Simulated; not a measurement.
# KH (model cell, started as zinc blende): from the cell to its phonons, part 2 of 2

Wanted: vibrations and spectra of KH (model cell, started as zinc blende); the cell is already relaxed. After the zone centre comes a 4×4×4 q mesh on a 8×8×8 k mesh.

DFT PBEsol, scalar-relativistic, plane waves, PAW; PAW set soft_1.

So far. Step 2 (Modes at Γ): Before it was imposed, the acoustic sum rule was missed by 1.1e-4 eV/Å² and the charge sum rule by 1.2e-5 e. Small misses are needed for a sound result but don't prove that mesh and cutoff are converged. The lowest optical mode is real, 526 cm⁻¹.

The structure was built from a prototype and need not be the compound's stable phase.

### Step 3. Response at finite wavevector

Stability and thermal properties need the whole zone. Linear response on a 4×4×4 q mesh gives force constants as far as a supercell of that size would, and the tensors from the zone-centre run are typed in so that the long-range dipole term is interpolated apart.

input.yaml reads:

```yaml
crystal:
  lattice:
    - [0.0, 3.0630007824, 3.0630007824]
    - [3.0630007824, 0.0, 3.0630007824]
    - [3.0630007824, 3.0630007824, 0.0]
  atoms:
    - { symbol: K, position: [0.0, 0.0, 0.0] }
    - { symbol: H, position: [0.25, 0.25, 0.25] }
kpoints:
  mp_grid: { grid: [8, 8, 8] }
hamiltonian:
  xc: pbesol
  pseudopotentials: { kind: paw, paw: { folder: soft_1 }, xc_functional: pbe }
scf:
  occupations: { method: fixed }
output:
  eigenvalues: true
phonons:
  method: dfpt
  qmesh: [4, 4, 4]
  temperatures: { t_max: 1000, t_step: 50 }
  qpath:
    path:
      - [[0.0, 0.0, 0.0], [-0.5, -0.5, 0.0], [-0.375, -0.375, 0.25]]
      - [[-0.375, 0.0, 0.375], [0.0, 0.0, 0.0], [0.0, 0.0, 0.5], [-0.5, -0.25, 0.25], [-0.5, -0.5, 0.0]]
    npoints: 10
  non_analytic_term:
    high_frequency_dielectric_tensor: [[2.4504, 0.0, 0.0], [0.0, 2.4504, 0.0], [0.0, 0.0, 2.4504]]
    born_effective_charges:
      - { species: K, tensor: [[0.9325, 0.0, 0.0], [0.0, 0.9325, 0.0], [0.0, 0.0, 0.9325]] }
      - { species: H, tensor: [[-0.9325, 0.0, 0.0], [0.0, -0.9325, 0.0], [0.0, 0.0, -0.9325]] }
    source: "zone-centre run at this cell"
```

Started as:

```
$ dft run input.yaml --threads 4 --pin off --max-ram 10240MiB --backend cpu --events-out ev --progress --plain --runs-dir out
```

Numbers of over 12 decimals in the logs are rounded to 6 here.

Output:

```text
Warning: phonons: the dynamical matrix that this run interpolates holds no multipole term above the dipole-dipole one, and a site of this crystal is no centre of inversion, so its interpolated transverse optical and acoustic branches and sound speeds can stay off near Gamma, and the density of states and the thermodynamics with them. What a run solves at a wave vector of phonons.qpoints, Gamma apart, where the deck admits one, is free of this, and under fd what a larger phonons.supercell samples
[...]
Crystal: 2 atoms, lattice volume = 57.474 Å³
Basis set: ecut = 420 eV, 1139 PW (Γ), exchange–correlation on 60×60×60 points (8 copies of the dense FFT grid, shifted against one another)
Bands: 9, of which v1, the nominal top of the filled ones, is band 5 counted from 1 (4 counted from 0)
Symmetry: 24 space group operations
k-points: 29 of 512 (time reversal used)
[...]
SCF iter   1: F=—  HF=-1532.398060 eV  |F-HF|=—  |Δ(HF+E_count)|=         —  Δρ=3.96e-2  dr2=1.48e0  ethr=3.10e-3  ⟨swp⟩=4.0  Hψ=1629  notcnv=0  defer=44
[...]
SCF iter   9: F=-1531.920124 eV  HF=-1531.920124 eV  |F-HF|=4.55e-13  |Δ(HF+E_count)|=  4.75e-11  Δρ=1.24e-8  dr2=6.65e-14  ethr=1.00e-12  ⟨swp⟩=8.0  Hψ=1625  notcnv=0
SCF 1 converged in 9 iterations: F = -1531.920124 eV  dr2 = 6.65e-14
[...]
NSCF: frozen V_eff on 29 k-points
[...]
DFPT response loops at q = (0, 0, 0) (fractional): preconditioner auto → none (the input reference at scf.mixing.eps_inf says where Resta's filter doesn't serve); β = 0.50; Broyden in place of MSR1
[...]
SCF converged after 9 iterations
Free energy (F): -1531.920124 eV
[...]
Internal energy: -1531.920124 eV  (E = F + TS)
E sigma→0 (E₀):  -1531.920124 eV
Fermi energy:    0.429721 eV
[...]
--- Band table (eV; the first three rows and the last of 29) ---
[...]
--- Phonons (Γ-DFPT): 2 representative perturbations + reference (Σ response iterations 7) ---
  ASR residual: 4.249e-6 → 0.000e0 eV/Å²; symmetrization residual: 5.941e-7 eV/Å²
  ASR residual per site (eV/Å²): 4.25e-6 3.63e-6
  Γ frequencies (cm⁻¹): 0.00 0.00 0.00 525.89 525.89 525.89
--- Phonons (arbitrary-q DFPT): 8 irreducible q on the 4×4×4 mesh ---
  q = [0.0000, 0.0000, 0.0000] (star 1, of the zone-centre solve; hermiticity 1.19e-6, symmetrization 1.72e-13): -0.00 0.00 0.00 525.89 525.89 525.89
  q = [0.0000, 0.0000, 0.2500] (star 8, 2 solved perturbations on 288 of 512 k-point pairs; hermiticity 5.21e-7, symmetrization 4.28e-13): 29.42 29.42 93.19 530.04 530.04 746.47
[...]
q = [0.0000, 0.2500, 0.2500] (star 6, 4 solved perturbations in 528 linear systems a pass and spin channel, the states on 164 of 512 k-point pairs; hermiticity 2.42e-7, symmetrization 3.00e-13): 55.45 55.45 83.44 541.80 541.80 746.40
[...]
sum rule: each row above includes the acoustic sum rule's correction from the zone centre's row sums; it moved no ω² by more than (0.99 cm⁻¹)²
  mesh force constants: q→R imaginary residual 1.19e-18; ASR residual 4.249e-6 → 0.000e0 eV/Å²; symmetrization residual 6.661e-16 eV/Å²
  interpolated dispersion: 63 rows × 6 modes
  density of states and harmonic sums: on the 20×20×20 q-mesh, interpolated from the force constants of a 4×4×4 supercell (with the dipole–dipole term of supplied tensors)
  largest difference from the sums on the solved wave vectors: F 1.06e-2 eV, S 1.47e-5 and C_V 3.94e-6 eV/K
  zero-point energy: 0.128693 eV/cell   skipped modes (ω ≤ 0): 3   left out of the sums: 6.25e-5 of the cell's modes: C_V's classical limit lies that fraction below 3 k_B per atom; for a crystal, a wire or a layer, F and S can be off by more, and a phonons.interpolated_qmesh denser along its periods is the remedy for the sampling
```

Elapsed: 40 s, on 4 threads of Intel Xeon Platinum 8488C (Sapphire Rapids), shared host; peak memory 0.97 GiB; 2.4 min of CPU time.

This step gave:

```yaml
sum_rule_residual_before_enforcement: 4.25e-6 eV/Å²
lowest_frequency_on_the_path: 0 cm⁻¹
highest_frequency_on_the_path_or_at_a_solved_wavevector: 765.3 cm⁻¹
mean_frequency: 346 cm⁻¹
debye_temperature_second_moment: 815 K
logarithmic_mean_frequency: 214 cm⁻¹
lowest_mode_on_the_q_mesh_acoustic_modes_at_gamma_apart: 29.42 cm⁻¹
zero_point_energy_per_atom: 64.35 meV
heat_capacity_at_300_k: 18.72 J/(mol atoms K)
vibrational_entropy_at_300_k: 28.08 J/(mol atoms K)
edges_of_the_widest_gap_between_branches_on_path_and_mesh: 138.4, 525.9 cm⁻¹
```

Frequencies (cm⁻¹) solved at each irreducible wavevector; negative means imaginary. Frequencies by wavevector, by row:

| q in reciprocal lattice units | star | mode 1 | mode 2 | mode 3 | mode 4 | mode 5 | mode 6 |
| --- | --- | --- | --- | --- | --- | --- | --- |
| 0 0 0 | 1 | 0 | 0 | 0 | 525.9 | 525.9 | 525.9 |
| 0 0 0.25 | 8 | 29.4 | 29.4 | 93.2 | 530 | 530 | 746.5 |
| 0 0 -0.5 | 4 | 41.6 | 41.6 | 138.4 | 534.1 | 534.1 | 725.5 |
| 0 0.25 0.25 | 6 | 55.5 | 55.5 | 83.4 | 541.8 | 541.8 | 746.4 |
| 0 0.25 -0.5 | 24 | 64.8 | 88.5 | 123.3 | 545.3 | 587 | 703.3 |
| 0 0.25 -0.25 | 12 | 45.4 | 90.4 | 114.2 | 533.7 | 593 | 704.1 |
| 0 -0.5 -0.5 | 3 | 80.5 | 80.5 | 130 | 556.2 | 556.2 | 723.5 |
| 0.25 -0.5 -0.25 | 6 | 94.9 | 109.6 | 110.3 | 561.4 | 629 | 661.1 |

Interpolated from a 4×4×4 q mesh, with the LO-TO term (at Γ the limit along the path; where Γ stands inside the path, tables give the limit on arrival). Phonon branches along the path, in cm⁻¹:

```
    point  branch 1  branch 2  branch 3  branch 4  branch 5  branch 6
        Γ         0         0         0       526       526       765
  halfway        56        56        83       542       542       746
        X        80        80       130       556       556       724
  halfway        78        92       127       554       573       713
        U        70       110       120       547       611       686
jump to K        70       110       120       547       611       686
  halfway        31        71        96       530       558       731
        Γ         0         0         0       526       526       765
  halfway        29        29        93       530       530       746
        L        42        42       138       534       534       726
  halfway        63        85       129       542       596       694
        W        95       110       110       561       629       661
  halfway        88        91       124       559       582       703
        X        80        80       130       556       556       724
```

The phonon branches as a text plot (rows in cm⁻¹):

```
    749 |*********               **************
    717 |         *******      **              *******        ***
    686 |                ******                       ***   **
    654 |                                                ***
    622 |                 ***                          *****
    590 |               **   ***                     **     **
    558 |       ************    **                 ** ***********
    526 |*******            **************************
    494 |
    462 |
    430 |
    399 |
    367 |
    335 |
    303 |
    271 |
    239 |
    207 |
    175 |
    143 |           ***                        ********        **
    112 |       ****   **********            **        ********
     80 |    **************  *****         **       *************
     48 |  *****           ***** ****    **  **********
     16 |***                    *************
         Γ           X  U|K            Γ         L        W     X
```

Tetrahedra on a 20×20×20 mesh, mean over bins of 10 cm-1. Interpolated from a 4×4×4 q mesh. The phonon density of states by wavenumber; read off at these points:

| wavenumber (cm⁻¹) | phonon density of states (1/cm⁻¹/cell) |
| --- | --- |
| 5 | 3.9e-4 |
| 25 | 0.00684 |
| 45 | 0.026 |
| 65 | 0.0330 |
| 75 | 0.0364 |
| 85 | 0.0305 |
| 105 | 0.0222 |
| 125 | 0.0370 |
| 145 | 0 |
| 165 | 0 |
| 185 | 0 |
| 215 | 0 |
| 235 | 0 |
| 255 | 0 |
| 275 | 0 |
| 295 | 0 |
| 315 | 0 |
| 335 | 0 |
| 355 | 0 |
| 375 | 0 |
| 395 | 0 |
| 415 | 0 |
| 435 | 0 |
| 455 | 0 |
| 475 | 0 |
| 495 | 0 |
| 515 | 0 |
| 535 | 0.0489 |
| 555 | 0.0333 |
| 585 | 0.0102 |
| 605 | 0.00841 |
| 625 | 0.00613 |
| 645 | 0 |
| 665 | 0.00206 |
| 685 | 0.00967 |
| 705 | 0.0138 |
| 715 | 0.0160 |
| 725 | 0.0156 |
| 745 | 0.00759 |
| 765 | 8.9e-4 |

Phonopy on the run's constants, 17x17x17 mesh, Gaussian sigma 5.8 cm-1. Interpolated from a 4×4×4 q mesh. The partial phonon density of states by wavenumber; read off at these points; values in 1/cm⁻¹/cell:

```
wavenumber (cm⁻¹)        H        K
              0.0   9.6e-6   2.9e-4
             20.0   1.3e-4  0.00491
             40.0   4.2e-4   0.0194
             60.0   5.4e-4   0.0305
             76.3   4.6e-4   0.0343
             80.0   4.2e-4   0.0331
            100.0   1.8e-4   0.0232
            120.0   1.3e-4   0.0347
            140.0   4.5e-6  0.00462
            160.0        0        0
            180.0        0        0
            200.0        0        0
            220.0        0        0
            240.0        0        0
            260.0        0        0
            280.0        0        0
            300.0        0        0
            320.0        0        0
            340.0        0        0
            360.0        0        0
            380.0        0        0
            400.0        0        0
            420.0        0        0
            440.0        0        0
            460.0        0        0
            480.0        0        0
            500.0        0        0
            520.0  0.00480   1.2e-4
            540.0   0.0445   8.7e-4
            560.0   0.0221   3.0e-4
            580.0   0.0102   1.1e-4
            600.0  0.00845   6.0e-5
            620.0  0.00662   3.0e-5
            640.0   3.4e-4        0
            660.0  0.00122        0
            680.0  0.00817   1.0e-5
            700.0   0.0127   2.9e-5
            715.8   0.0158   6.0e-5
            720.0   0.0157   7.6e-5
            740.0  0.00910   1.2e-4
            760.0  0.00282   5.9e-5
            780.0   1.4e-5        0
```

Second derivatives of the energy by pair, one row for each kind of neighbour of each atom listed. Each entry sums the pair over the periodic images of the supercell that the q mesh stands for, and in a polar crystal it holds the long-range dipole part too. Force constants by pair, by row:

```csv
atom,neighbour,distance (Å),third of the trace (eV/Å²),along the pair's line (eV/Å²)
K1,itself,0,1.681,–
K1,H,2.653,-0.3493,-0.6617
K1,K,4.332,-0.0329,-0.2266
K1,H,5.079,0.0085,0.0946
K1,K,6.126,-0.0056,-0.0465
K1,H,6.676,0.009,0.0457
H2,itself,0,1.379,–
H2,K,2.653,-0.3493,-0.6617
H2,H,4.332,-0.0093,-0.1449
H2,K,5.079,0.0085,0.0946
H2,H,6.126,-0.0013,-0.0352
H2,K,6.676,0.009,0.0457
```

Harmonic thermodynamic functions per atom, from the density of states. Interpolated from a 4×4×4 q mesh. Thermodynamic functions, by row:

```
T (K)  F_vib (meV/atom)  S (J/mol-atom/K)  C_V (J/mol-atom/K)
    0             64.35                 0                   0
   50             63.32             5.493               7.954
  100             58.63             12.23               11.18
  200             41.02             21.19               15.24
  300             15.37             28.08               18.72
  400            -16.78             33.78               20.84
  500            -54.34             38.58                22.1
  600             -96.5             42.68               22.88
  700            -142.6             46.25               23.38
  800            -192.2             49.39               23.73
  900            -244.9              52.2               23.97
 1000            -300.3             54.74               24.14
```

Harmonic mean-square displacement, third of the trace. Interpolated from a 4×4×4 q mesh. Mean square displacements, by row:

```csv
T (K),K1 U_eq (Å²),H2 U_eq (Å²)
0,0.00633,0.03131
100,0.01984,0.04241
300,0.05686,0.07441
600,0.1132,0.1317
```

Symmetry leaves 8 wavevectors to solve. The lowest mode among them, the acoustic zeros apart, lies at q = (0, 0, 0.25) and is real, 29.4 cm⁻¹.

### Step 4. Another isotope, element H, natural mass 1.008 amu

An isotope changes the mass and not the force constants, so no new electronic calculation is needed; the shifts show which modes move this element.

The same force constants with the mass of H changed from 1.008 to 2.014 u (phonopy, no LO-TO term). Both lists are sorted by frequency; levels can cross, so a row need not hold one and the same mode. Modes under 3 cm⁻¹ are left out. Isotope shifts, by row:

```csv
q,rank,natural mass (cm⁻¹),changed mass (cm⁻¹)
0 0 0,4,525.9,376.7
0 0 0,5,525.9,376.7
0 0 0,6,525.9,376.7
0 0 0.25,1,29.42,29.08
0 0 0.25,2,29.42,29.08
0 0 0.25,3,93.19,92.49
0 0 0.25,4,530,379.4
0 0 0.25,5,530,379.4
0 0 0.25,6,746.5,532.1
0 0 -0.5,1,41.65,41.19
0 0 -0.5,2,41.65,41.19
0 0 -0.5,3,138.4,138.4
0 0 -0.5,4,534.1,382
0 0 -0.5,5,534.1,382
0 0 -0.5,6,725.5,513.3
0 0.25 0.25,1,55.45,54.93
0 0.25 0.25,2,55.45,54.93
0 0.25 0.25,3,83.44,82.78
0 0.25 0.25,4,541.8,387
0 0.25 0.25,5,541.8,387
0 0.25 0.25,6,746.4,532.2
```

A mode of this element alone would shift by -29.26 %. The highest zone-centre frequency without the field goes from 525.9 to 376.7 cm⁻¹ (-28.4 %). The product of the frequency ratios over all optical modes at Γ is 0.367; the product rule, (m/m′)^(3k/2) (M′/M)^(3/2) with k = 1 such atoms and M the mass of the cell, gives 0.367.

### Step 5. Isotope substitution, element K, natural mass 39.0983 amu

The same for K, from 39.10 to 40.96 u.

A mode of this element alone would shift by -2.30 %. The highest zone-centre frequency without the field goes from 525.9 to 525.6 cm⁻¹ (-0.1 %). The product of the frequency ratios over all optical modes at Γ is 0.998; the product rule, (m/m′)^(3k/2) (M′/M)^(3/2) with k = 1 such atoms and M the mass of the cell, gives 0.998.

### Step 6. Summary of results

```json
{
 "space group (within 0.01 Å)": "F-43m",
 "volume per atom": "28.7 Å³",
 "gap on the k-mesh": "3.54 eV",
 "highest optical mode at the zone centre (no LO-TO term)": "526 cm⁻¹",
 "top of the zone-centre spectrum with the field": "765 cm⁻¹",
 "lowest optical zone-centre mode": "526 cm⁻¹",
 "mean high-frequency dielectric constant": "2.45",
 "mean static dielectric constant": "5.19",
 "largest Born charge (third of the trace)": "0.932 e",
 "lowest mode on the q mesh (acoustic modes at Γ apart)": "29.4 cm⁻¹",
 "highest frequency on the path or at a solved wavevector": "765 cm⁻¹",
 "zero-point energy per atom": "64.3 meV",
 "heat capacity at 300 K": "18.7 J/(mol atoms K)",
 "vibrational entropy at 300 K": "28.1 J/(mol atoms K)",
 "Debye temperature (second moment)": "815 K",
 "imaginary modes on the 4×4×4 q mesh": "none"
}
```

The structure is a minimum as far as tested: no mode is imaginary at the 8 irreducible wavevectors of the 4×4×4 mesh, and the softest away from the acoustic zeros lies at 29 cm⁻¹. Without the field, the optical modes at Γ form one degenerate level at 526 cm⁻¹. The highest mode in this list at Γ, 525.9 cm⁻¹, is mostly motion of H (97 % of the kinetic energy). With the macroscopic field of the longitudinal modes the top of the zone-centre spectrum lies at 765 cm⁻¹, against 526 cm⁻¹ without it. Lattice motion raises the mean dielectric constant from 2.450 to 5.190. The strongest infrared line is at 526 cm⁻¹. Averaged over orientations, the strongest Raman line at 532 nm and 300 K is at 526 cm⁻¹, among the modes without the field; their longitudinal partners can be Raman active too. On the path and the mesh, the widest gap between branches runs from 138 to 526 cm⁻¹. The program warns that the interpolation holds no quadrupole term, so branches close to Γ can be off in this crystal. The PAW files were made for PBE and serve the other functionals too. The starting cell was built on a prototype and not taken from a measurement, so the phase need not exist. These are harmonic frequencies at zero temperature: anharmonic shifts, linewidths and thermal expansion are left out.

[Logs are printed without paths, hosts, clocks, repeated set-up lines and the standing remarks that a program may print on its own settings, such as how far it seeks lower states.]

[Hosts, paths, dates, database ids (printed as entryN), source tags and the programs' standing remarks are cut or masked in the printed files.]
